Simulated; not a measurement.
Records of electronic-structure calculations.

```
GeSe2 (model cell, started as fluorite): relaxing the cell for a phonon run
1.0
     0.00000    3.29965    3.29965
     3.29965    0.00000    3.29965
     3.29965    3.29965    0.00000
Ge Se
1 2
Direct
  0.00000 0.00000 0.00000
  0.25000 0.25000 0.25000
  0.75000 0.75000 0.75000
# method: DFT PBE, scalar-relativistic, plane waves, PAW; PAW set soft_1
# program: unnamed code
# settings of one run: cutoff 420 eV, 12×12×12 k-mesh, Methfessel-Paxton occupations, smearing width 0.2 eV, PAW set soft 1
# cost: 4 runs, 20 s in all on 4 threads of Arm Neoverse V2, shared host (the runs of this entry)
# notes: The structure was built from a prototype and need not be the compound’s stable phase. The starting cell was built on a prototype and not taken from a measurement, so the phase need not exist.
# space group after relaxation (within 0.01 Å): Fm-3m
# lattice constant a: 6.599 Å
# lattice constant b: 6.599 Å
# lattice constant c: 6.599 Å
# volume per atom: 24.0 Å³
```

[Logs are printed without paths, hosts, clocks, repeated set-up lines and the standing remarks that a program may print on its own settings, such as how far it seeks lower states.]

[Hosts, paths, dates, database ids (printed as entryN), source tags and the programs' standing remarks are cut or masked in the printed files.]
